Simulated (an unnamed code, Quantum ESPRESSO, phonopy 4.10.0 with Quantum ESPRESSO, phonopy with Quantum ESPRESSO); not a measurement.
## LaNb (Pm-3m): converging finite-displacement phonons

Wanted: convergence of finite-displacement phonons of LaNb (Pm-3m).

Calculated with Quantum ESPRESSO 7.5; DFT PBE, scalar-relativistic, plane waves, PseudoDojo norm-conserving pseudopotentials (first level).

The structure was built from a prototype and need not be the compound's stable phase.

**1. The starting structure**

Symmetry: Pm-3m, No. 221, cubic system. The conventional cell has a = 3.738 Å, b = 3.738 Å, c = 3.738 Å, α = 90.00°, β = 90.00°, γ = 90.00°. Nearest to La lie 8 Nb at 3.24 Å. Nearest to Nb lie 8 La at 3.24 Å. Farther neighbours are not listed.

**2. A first look**

A cheap run with smearing and empty bands tells whether the crystal has a gap, which sets the smearing width and the k meshes later on.

This step: DFT PBE, scalar-relativistic, plane waves, PAW; PAW set soft_1 (unnamed code).

The input, input.yaml:

```yaml
crystal:
  lattice:
    - [3.73848318, 0.0, 0.0]
    - [0.0, 3.73848318, 0.0]
    - [0.0, 0.0, 3.73848318]
  atoms:
    - { symbol: La, position: [0.0, 0.0, 0.0] }
    - { symbol: Nb, position: [0.5, 0.5, 0.5] }
kpoints:
  mp_grid: { grid: [6, 6, 6] }
hamiltonian:
  xc: pbe
  pseudopotentials: { kind: paw, paw: { folder: soft_1 } }
scf:
  occupations: { method: gaussian, width: 0.1 }
output:
  forces: true
  stress: true
  eigenvalues: true
```

Started as:

```bash
> dft run input.yaml --threads 4 --pin off --max-ram 9216MiB --backend cpu --events-out ev --progress --plain --runs-dir out
```

Numbers of over 12 decimals in the logs are rounded to 6 here.

Log:

```text
Engine: dft, aarch64-unknown-linux-gnu
Pseudopotentials: kind: paw
Pseudopotential: La, paw, valence charge 11, recommended cutoff 420 eV (normal), soft_1/La.paw
Pseudopotential: Nb, paw, valence charge 13, recommended cutoff 420 eV (normal), soft_1/Nb.paw
Functional definition: PBE
  parameter kappa = 0.804
  parameter beta = 0.066725
  exchange = pbe_x(kappa = kappa, mu = beta*pi^2/3)
  correlation = pbe_c(beta = beta)
Crystal: 2 atoms, lattice volume = 52.250 Å³
Basis set: ecut = 420 eV, 1021 PW (Γ), exchange–correlation on 50×50×50 points (8 copies of the dense FFT grid, shifted against one another)
Bands: 16, of which v1, the nominal top of the filled ones, is band 12 counted from 1 (11 counted from 0)
Symmetry: 48 space group operations
Space group: Pm-3m (ITA 221), of the structure as read, at distance tolerance 3.7e-5 Å
k-points: 20 of 216
[...]
E_aug_tail   = 0.000043  (compensation charges beyond the density's cutoff)
  E_ewald      = -2026.339778
  E_smearing   = -0.020892  (= −TS)
  E_closure    = -0.000000  (closes the sum)
  Σ components = -10801.249440   (vs F -10801.249440, Δ=0.00e0)
--- Forces (eV/Å), atoms counted from 1 ---
  atom   1  La    -0.00000000    -0.00000000     0.00000000
  atom   2  Nb     0.00000000    -0.00000000    -0.00000000
  max |Σ_I F_I| component: 1.69e-29 eV/Å
--- Stress (GPa, compression-positive) ---
       -3.015520       0.000000       0.000000
        0.000000      -3.015520       0.000000
        0.000000       0.000000      -3.015520
  P = ⅓ Tr σ = -3.0155 GPa (-30.155 kbar)
--- Band table (eV; the first three rows and the last of 20) ---
  k-point 0: bands = [... 8 lower, 9.7298, 11.2293, 11.2293, 14.4010, 14.4010, 14.4010, 16.6220, 16.6220]
  k-point 1: bands = [... 8 lower, 10.2608, 11.4457, 11.7069, 14.3136, 14.3136, 14.4637, 16.1277, 16.5707]
  k-point 2: bands = [... 8 lower, 11.5087, 12.0411, 12.6858, 14.2516, 14.2516, 14.5912, 14.9763, 16.2136]
  k-point 19: bands = [... 8 lower, 13.1378, 13.1378, 13.1378, 14.1022, 14.1022, 14.1022, 15.9187, 16.1573]
[key lines of the parts left out:]
SCF converged after 8 iterations
Free energy (F): -10801.249440 eV
Fermi energy:    13.903005 eV
```

Elapsed: 2.4 s, on 4 threads of Arm Neoverse V1, shared host; peak memory 0.36 GiB; 3.1 s of CPU time.

Numbers from this step:

```
pressure          : -3.016 GPa
volume per atom   : 26.12 Å³
gap on the k-mesh : 0 eV
```

No gap opens on this mesh, so smearing is kept; the start stands at -3.0 GPa.

**3. Relaxing the cell, Quantum ESPRESSO PBE**

A level has its own equilibrium cell, which is sought here. Plane waves with PseudoDojo NC potentials: the basis doesn't move with the atoms and converges with the cutoff.

This step: DFT PBE, scalar-relativistic, plane waves, PseudoDojo norm-conserving pseudopotentials (Quantum ESPRESSO 7.5).

The input, relax.py:

```python
import os
import numpy as np
from ase.io import read, write
from ase.calculators.espresso import Espresso, EspressoProfile
from ase.constraints import FixSymmetry
from ase.optimize import BFGS
from ase.filters import FrechetCellFilter

def calculator(label):
    return Espresso(profile=EspressoProfile(command='mpirun -n 4 pw.x -nk 4', pseudo_dir=os.path.abspath('pseudo')), directory=label,
                    pseudopotentials={'La': 'La.upf', 'Nb': 'Nb.upf'}, kpts=(12, 12, 12),
                    input_data=dict(ecutwfc=115.0, ecutrho=460.0, occupations='smearing', smearing='fd', degauss=0.00735, conv_thr=1e-10,
                                    mixing_beta=0.7, electron_maxstep=200, tprnfor=True, tstress=True, disk_io='none'))

atoms = read('POSCAR')
atoms.set_constraint(FixSymmetry(atoms, symprec=1e-3))
atoms.calc = calculator('relax')
opt = BFGS(FrechetCellFilter(atoms), trajectory='relax.traj')
if not opt.run(fmax=0.002, steps=80):
    raise RuntimeError('relaxation not converged')
print('cell', atoms.cell.cellpar().round(4), 'volume per atom', round(atoms.get_volume() / len(atoms), 4))
```

The input, POSCAR:

```
La Nb
 1.0000000000000000
     3.7384831799999998    0.0000000000000000    0.0000000000000000
     0.0000000000000000    3.7384831799999998    0.0000000000000000
     0.0000000000000000    0.0000000000000000    3.7384831799999998
 La  Nb 
   1   1
Direct
  0.0000000000000000  0.0000000000000000  0.0000000000000000
  0.5000000000000000  0.5000000000000000  0.5000000000000000
```

Started as:

```bash
> python relax.py
```

Log:

```text
[clock times left out]
Step          Energy          fmax
BFGS:    0    -2648.883858        0.370021
BFGS:    1    -2648.889154        0.299562
BFGS:    2    -2648.898980        0.009226
BFGS:    3    -2648.898990        0.000299
cell [ 3.6882  3.6882  3.6882 90.     90.     90.    ] volume per atom 25.0848
```

Hardware: 4 MPI ranks.

Relaxation path:

| step | energy less that of the first step (eV) | volume (Å³) |
| --- | --- | --- |
| 1 | 0.0000 | 52.25 |
| 2 | -0.0053 | 51.84 |
| 3 | -0.0151 | 50.12 |
| 4 | -0.0151 | 50.17 |

| conventional cell, symmetrised | before | after | change |
| --- | --- | --- | --- |
| a (Å) | 3.738 | 3.688 | -1.3 % |
| b (Å) | 3.738 | 3.688 | -1.3 % |
| c (Å) | 3.738 | 3.688 | -1.3 % |
| volume (Å³/atom) | 26.12 | 25.08 | -4.0 % |

Final coordinates:

```xyz
2
Lattice="3.6882 0.0000 0.0000 0.0000 3.6882 0.0000 0.0000 0.0000 3.6882" Properties=species:S:1:pos:R:3 pbc="T T T"
La    0.0000    0.0000    0.0000
Nb    1.8441    1.8441    1.8441
```

Numbers from this step:

| Quantity | Value |
| --- | --- |
| volume per atom | 25.08 Å³ |

The cutoff is raised for this step, since the stress converges more slowly than the forces and a low one would shrink the cell.

**4. Forces on displaced atoms, k mesh 16×16×16**

At the zone centre all cells move alike, so single atoms of the unit cell are moved, by 0.02 Å along the few directions that symmetry leaves unlike.

The input, forces.py:

```python
import os
import numpy as np
from ase.io import read, write
from ase.calculators.espresso import Espresso, EspressoProfile
from glob import glob

def calculator(label):
    return Espresso(profile=EspressoProfile(command='mpirun -n 4 pw.x -nk 4', pseudo_dir=os.path.abspath('pseudo')), directory=label,
                    pseudopotentials={'La': 'La.upf', 'Nb': 'Nb.upf'}, kpts=(16, 16, 16),
                    input_data=dict(ecutwfc=100.0, ecutrho=400.0, occupations='smearing', smearing='fd', degauss=0.00735, conv_thr=1e-10,
                                    mixing_beta=0.7, electron_maxstep=200, tprnfor=True, tstress=False, disk_io='none'))

forces = []
for name in sorted(glob('POSCAR-*')):
    atoms = read(name, format='vasp')
    atoms.calc = calculator(name.replace('POSCAR', 'disp'))
    forces.append(atoms.get_forces())
    print(name, 'energy', round(atoms.get_potential_energy(), 6), 'eV  largest force', round(float(abs(forces[-1]).max()), 5), 'eV/A', flush=True)
np.save('forces.npy', np.array(forces))
```

The input, POSCAR:

```
La Nb
 1.0000000000000000
     3.6881899000000007    0.0000000000000000    0.0000000000000000
     0.0000000000000000    3.6881899000000007    0.0000000000000000
     0.0000000000000000    0.0000000000000000    3.6881899000000007
 La  Nb 
   1   1
Direct
  0.0000000000000000  0.0000000000000000  0.0000000000000000
  0.5000000000000000  0.5000000000000000  0.5000000000000000
```

The input, displace.py:

```python
import phonopy
from phonopy.interface.calculator import read_crystal_structure, write_supercells_with_displacements

cell, info = read_crystal_structure('POSCAR', interface_mode='vasp')
ph = phonopy.Phonopy(cell, supercell_matrix=[1, 1, 1], primitive_matrix='P')
ph.generate_displacements(distance=0.02)
write_supercells_with_displacements('vasp', ph.supercell, ph.supercells_with_displacements)
ph.save('phonopy_disp.yaml')
print(len(ph.supercells_with_displacements), 'displaced supercells of', len(ph.supercell), 'atoms')
```

Started as:

```bash
> python displace.py
> python forces.py
```

Log:

```text
POSCAR-001 energy -2648.897354 eV  largest force 0.07073 eV/A
POSCAR-002 energy -2648.897354 eV  largest force 0.07073 eV/A
```

The largest force component is 0.071 eV/Å.

**5. Force constants by phonopy, k mesh 16×16×16**

Forces over shifts give the constants, symmetry fills in the rest, and the drift of the forces is removed so that the acoustic modes vanish at Γ.

The input, phonons.py:

```python
import numpy as np
import phonopy

ph = phonopy.load('phonopy_disp.yaml', produce_fc=False, is_nac=False)
f = np.load('forces.npy')
ph.forces = f - f.mean(axis=1, keepdims=True)
ph.produce_force_constants()
ph.symmetrize_force_constants()
ph.run_qpoints([[0, 0, 0]])
print('THz', np.round(ph.qpoints.frequencies[0], 3))
ph.set_irreps([0, 0, 0], degeneracy_tolerance=0.05)
ph.show_irreps()
```

Started as:

```bash
> python phonons.py
```

Log:

```text
THz [-0.   -0.   -0.    3.94  3.94  3.94]

-------------------------------
  Irreducible representations
-------------------------------
q-point: [0. 0. 0.]
Point group: m-3m
Point group at q-point: m-3m

Original rotation matrices:

     1         2         3         4         5         6
 --------  --------  --------  --------  --------  --------
  1  0  0  -1  0  0   0 -1  0   0  1  0  -1  0  0   1  0  0
  0  1  0   0 -1  0   1  0  0  -1  0  0   0 -1  0   0  1  0
  0  0  1   0  0 -1   0  0  1   0  0 -1   0  0  1   0  0 -1

     7         8         9        10        11        12
 --------  --------  --------  --------  --------  --------
  0  1  0   0 -1  0   1  0  0  -1  0  0   0 -1  0   0  1  0
 -1  0  0   1  0  0   0 -1  0   0  1  0  -1  0  0   1  0  0
  0  0  1   0  0 -1   0  0 -1   0  0  1   0  0 -1   0  0  1

    13        14        15        16        17        18
 --------  --------  --------  --------  --------  --------
 -1  0  0   1  0  0   0  1  0   0 -1  0   0  0  1   0  0 -1
  0  1  0   0 -1  0   1  0  0  -1  0  0   1  0  0  -1  0  0
  0  0 -1   0  0  1   0  0 -1   0  0  1   0  1  0   0 -1  0

    19        20        21        22        23        24
 --------  --------  --------  --------  --------  --------
  0  0  1   0  0 -1   0  0  1   0  0 -1   0  0  1   0  0 -1
  0 -1  0   0  1  0  -1  0  0   1  0  0   0  1  0   0 -1  0
  1  0  0  -1  0  0   0 -1  0   0  1  0  -1  0  0   1  0  0

    25        26        27        28        29        30
 --------  --------  --------  --------  --------  --------
  0  0 -1   0  0  1   0  0 -1   0  0  1   0  0 -1   0  0  1
  1  0  0  -1  0  0   0 -1  0   0  1  0  -1  0  0   1  0  0
  0 -1  0   0  1  0  -1  0  0   1  0  0   0  1  0   0 -1  0

    31        32        33        34        35        36
 --------  --------  --------  --------  --------  --------
  0  0 -1   0  0  1   0  1  0   0 -1  0   1  0  0  -1  0  0
[...]
37        38        39        40        41        42
 --------  --------  --------  --------  --------  --------
[...]
43        44        45        46        47        48
 --------  --------  --------  --------  --------  --------
[...]
Transformation matrix:

 1.000  0.000  0.000
 0.000  1.000  0.000
 0.000  0.000  1.000

Rotation matrices after transformation matrix:

     E         i        C4        S4       C4^2       sgh
 --------  --------  --------  --------  --------  --------
[...]
C4        S4       C4^2       sgh       C2        sgd
 --------  --------  --------  --------  --------  --------
[...]
C4^2       sgh       C2        sgd       C3        S6
 --------  --------  --------  --------  --------  --------
[...]
C2        sgd       C3        S6        C4        S4
 --------  --------  --------  --------  --------  --------
[...]
C3        S6        C2        sgd       C3        S6
 --------  --------  --------  --------  --------  --------
[...]
C4        S4        C3        S6        C4        S4
 --------  --------  --------  --------  --------  --------
[...]
0  1  0   0 -1  0   0  0  1   0  0 -1   0  0  1   0  0 -1
  1  0  0  -1  0  0   1  0  0  -1  0  0   0 -1  0   0  1  0

    C3        S6        C2        sgd       C3        S6
 --------  --------  --------  --------  --------  --------
  0 -1  0   0  1  0  -1  0  0   1  0  0   0 -1  0   0  1  0
  0  0  1   0  0 -1   0  0  1   0  0 -1   0  0 -1   0  0  1
 -1  0  0   1  0  0   0  1  0   0 -1  0   1  0  0  -1  0  0

    C2        sgd       C3        S6        C4        S4
 --------  --------  --------  --------  --------  --------
 -1  0  0   1  0  0   0  1  0   0 -1  0   1  0  0  -1  0  0
  0  0 -1   0  0  1   0  0 -1   0  0  1   0  0 -1   0  0  1
  0 -1  0   0  1  0  -1  0  0   1  0  0   0  1  0   0 -1  0

Character table:

  1 (  -0.000): T1u
    ( 3,   0.0) ( 3, 180.0) ( 1,   0.0) ( 1, 180.0) ( 1, 180.0) ( 1,   0.0)
    ( 1,   0.0) ( 1, 180.0) ( 1, 180.0) ( 1,   0.0) ( 1, 180.0) ( 1,   0.0)
    ( 1, 180.0) ( 1,   0.0) ( 1, 180.0) ( 1,   0.0) ( 0,   0.0) ( 0,   0.0)
    ( 1, 180.0) ( 1,   0.0) ( 0,   0.0) ( 0,   0.0) ( 1,   0.0) ( 1, 180.0)
    ( 0,   0.0) ( 0,   0.0) ( 1, 180.0) ( 1,   0.0) ( 0,   0.0) ( 0,   0.0)
    ( 1,   0.0) ( 1, 180.0) ( 0,   0.0) ( 0,   0.0) ( 1,   0.0) ( 1, 180.0)
    ( 0,   0.0) ( 0,   0.0) ( 1, 180.0) ( 1,   0.0) ( 0,   0.0) ( 0,   0.0)
    ( 1, 180.0) ( 1,   0.0) ( 0,   0.0) ( 0,   0.0) ( 1,   0.0) ( 1, 180.0)

  4 (   3.940): T1u
    ( 3,   0.0) ( 3, 180.0) ( 1,   0.0) ( 1, 180.0) ( 1, 180.0) ( 1,   0.0)
    ( 1,   0.0) ( 1, 180.0) ( 1, 180.0) ( 1,   0.0) ( 1, 180.0) ( 1,   0.0)
    ( 1, 180.0) ( 1,   0.0) ( 1, 180.0) ( 1,   0.0) ( 0,   0.0) ( 0,   0.0)
    ( 1, 180.0) ( 1,   0.0) ( 0,   0.0) ( 0,   0.0) ( 1,   0.0) ( 1, 180.0)
    ( 0,   0.0) ( 0,   0.0) ( 1, 180.0) ( 1,   0.0) ( 0,   0.0) ( 0,   0.0)
    ( 1,   0.0) ( 1, 180.0) ( 0,   0.0) ( 0,   0.0) ( 1,   0.0) ( 1, 180.0)
    ( 0,   0.0) ( 0,   0.0) ( 1, 180.0) ( 1,   0.0) ( 0,   0.0) ( 0,   0.0)
    ( 1, 180.0) ( 1,   0.0) ( 0,   0.0) ( 0,   0.0) ( 1,   0.0) ( 1, 180.0)
```

Worked out from the results:

```yaml
highest_optical_zone_centre_mode_no_lo_to_term: 131.4 cm⁻¹
lowest_optical_zone_centre_mode: 131.4 cm⁻¹
```

No LO-TO term; unit eigenvectors of the mass-weighted matrix. The modes at Γ (shares of kinetic energy by element, %):

| mode | frequency (cm⁻¹) | symmetry | La % | Nb % |
| --- | --- | --- | --- | --- |
| 1 | 0.0 | T1u | 60 | 40 |
| 2 | 0.0 | T1u | 60 | 40 |
| 3 | 0.0 | T1u | 60 | 40 |
| 4 | 131.4 | T1u | 40 | 60 |
| 5 | 131.4 | T1u | 40 | 60 |
| 6 | 131.4 | T1u | 40 | 60 |

Displacements in mode 6 (131.4 cm⁻¹), the largest set to 1:
```
La1  0.00  0.00 -0.67
Nb2  0.00  0.00  1.00
```

The lowest optical mode at Γ lies at 131 cm⁻¹.

**6. Displaced cells, k mesh 4×4×4**

Forces are sums over the zone, so the k mesh is scanned at a fixed cell.

forces.py, as its differences from that of step 4:

```diff
@@ -8,3 +8,3 @@
     return Espresso(profile=EspressoProfile(command='mpirun -n 4 pw.x -nk 4', pseudo_dir=os.path.abspath('pseudo')), directory=label,
-                    pseudopotentials={'La': 'La.upf', 'Nb': 'Nb.upf'}, kpts=(16, 16, 16),
+                    pseudopotentials={'La': 'La.upf', 'Nb': 'Nb.upf'}, kpts=(4, 4, 4),
                     input_data=dict(ecutwfc=100.0, ecutrho=400.0, occupations='smearing', smearing='fd', degauss=0.00735, conv_thr=1e-10,
```

POSCAR is that of step 4.

displace.py is that of step 4.

Started as:

```bash
> python displace.py
> python forces.py
```

Log:

```text
POSCAR-001 energy -2648.935184 eV  largest force 0.09983 eV/A
POSCAR-002 energy -2648.935184 eV  largest force 0.09983 eV/A
```

Hardware: 4 MPI ranks.

The largest force component is 0.100 eV/Å.

**7. Force constants by phonopy, k mesh 4×4×4**

phonons.py is that of step 5.

Started as:

```bash
> python phonons.py
```

Log:

```text
THz [-0.     0.     0.     4.681  4.681  4.681]

-------------------------------
  Irreducible representations
-------------------------------
q-point: [0. 0. 0.]
Point group: m-3m
Point group at q-point: m-3m

Original rotation matrices:

     1         2         3         4         5         6
 --------  --------  --------  --------  --------  --------
  1  0  0  -1  0  0   0 -1  0   0  1  0  -1  0  0   1  0  0
  0  1  0   0 -1  0   1  0  0  -1  0  0   0 -1  0   0  1  0
  0  0  1   0  0 -1   0  0  1   0  0 -1   0  0  1   0  0 -1

     7         8         9        10        11        12
 --------  --------  --------  --------  --------  --------
[...]
13        14        15        16        17        18
 --------  --------  --------  --------  --------  --------
[...]
37        38        39        40        41        42
[...]
43        44        45        46        47        48
[...]
Transformation matrix:

 1.000  0.000  0.000
 0.000  1.000  0.000
 0.000  0.000  1.000

[...]
C4        S4       C4^2       sgh       C2        sgd
[...]
C4^2       sgh       C2        sgd       C3        S6
[...]
C2        sgd       C3        S6        C4        S4
[...]
C3        S6        C2        sgd       C3        S6
[...]
C4        S4        C3        S6        C4        S4
[...]
C3        S6        C2        sgd       C3        S6
 --------  --------  --------  --------  --------  --------
[...]
C2        sgd       C3        S6        C4        S4
 --------  --------  --------  --------  --------  --------
[...]
0  0 -1   0  0  1   0  0 -1   0  0  1   0  0 -1   0  0  1
  0 -1  0   0  1  0  -1  0  0   1  0  0   0  1  0   0 -1  0

Character table:

  1 (  -0.000): T1u
    ( 3,   0.0) ( 3, 180.0) ( 1,   0.0) ( 1, 180.0) ( 1, 180.0) ( 1,   0.0)
    ( 1,   0.0) ( 1, 180.0) ( 1, 180.0) ( 1,   0.0) ( 1, 180.0) ( 1,   0.0)
    ( 1, 180.0) ( 1,   0.0) ( 1, 180.0) ( 1,   0.0) ( 0,   0.0) ( 0,   0.0)
[...]
4 (   4.681): T1u
[...]
( 0,   0.0) ( 0,   0.0) ( 1, 180.0) ( 1,   0.0) ( 0,   0.0) ( 0,   0.0)
    ( 1, 180.0) ( 1,   0.0) ( 0,   0.0) ( 0,   0.0) ( 1,   0.0) ( 1, 180.0)
```

The highest optical mode goes from 131 cm⁻¹ in the first run to 156 cm⁻¹ in the same cell.

**8. The two compared: Quantum ESPRESSO PBE PseudoDojo 100 (own cell), k 16x16x16 and Quantum ESPRESSO PBE PseudoDojo 100, k 4x4x4**

Both runs label their modes, so like is set beside like.

Worked out from the results:

| Property | Result |
| --- | --- |
| root-mean-square difference | 24.71 cm⁻¹ |
| largest difference | 24.71 cm⁻¹ |

Optical modes, paired by symmetry label. Frequencies side by side, by row:

| q (reciprocal lattice) | mode | Quantum ESPRESSO PBE PseudoDojo 100 (own cell), k 16x16x16 (cm⁻¹) | Quantum ESPRESSO PBE PseudoDojo 100, k 4x4x4 (cm⁻¹) |
| --- | --- | --- | --- |
| 0 0 0 | 4 | 131.4 | 156.1 |
| 0 0 0 | 5 | 131.4 | 156.1 |
| 0 0 0 | 6 | 131.4 | 156.1 |

The largest difference on the solved modes is 24.7 cm⁻¹, 19 % of the first level's highest frequency, on a mode that goes from 131 to 156 cm⁻¹.

**9. Forces on displaced atoms, k mesh 6×6×6**

forces.py, as its differences from that of step 6:

```diff
@@ -8,3 +8,3 @@
     return Espresso(profile=EspressoProfile(command='mpirun -n 4 pw.x -nk 4', pseudo_dir=os.path.abspath('pseudo')), directory=label,
-                    pseudopotentials={'La': 'La.upf', 'Nb': 'Nb.upf'}, kpts=(4, 4, 4),
+                    pseudopotentials={'La': 'La.upf', 'Nb': 'Nb.upf'}, kpts=(6, 6, 6),
                     input_data=dict(ecutwfc=100.0, ecutrho=400.0, occupations='smearing', smearing='fd', degauss=0.00735, conv_thr=1e-10,
```

POSCAR is that of step 6.

displace.py is that of step 6.

Started as:

```bash
> python displace.py
> python forces.py
```

Log:

```text
POSCAR-001 energy -2648.891956 eV  largest force 0.07005 eV/A
POSCAR-002 energy -2648.891956 eV  largest force 0.07004 eV/A
```

The largest force component is 0.070 eV/Å.

(Continued in part 2 of 2.)

[Host names and launcher messages were left out of these logs when they were recorded.]

[Logs are printed without paths, hosts, clocks, repeated set-up lines and the standing remarks that a program may print on its own settings, such as how far it seeks lower states.]

[Hosts, paths, dates, database ids (printed as entryN), source tags and the programs' standing remarks are cut or masked in the printed files.]
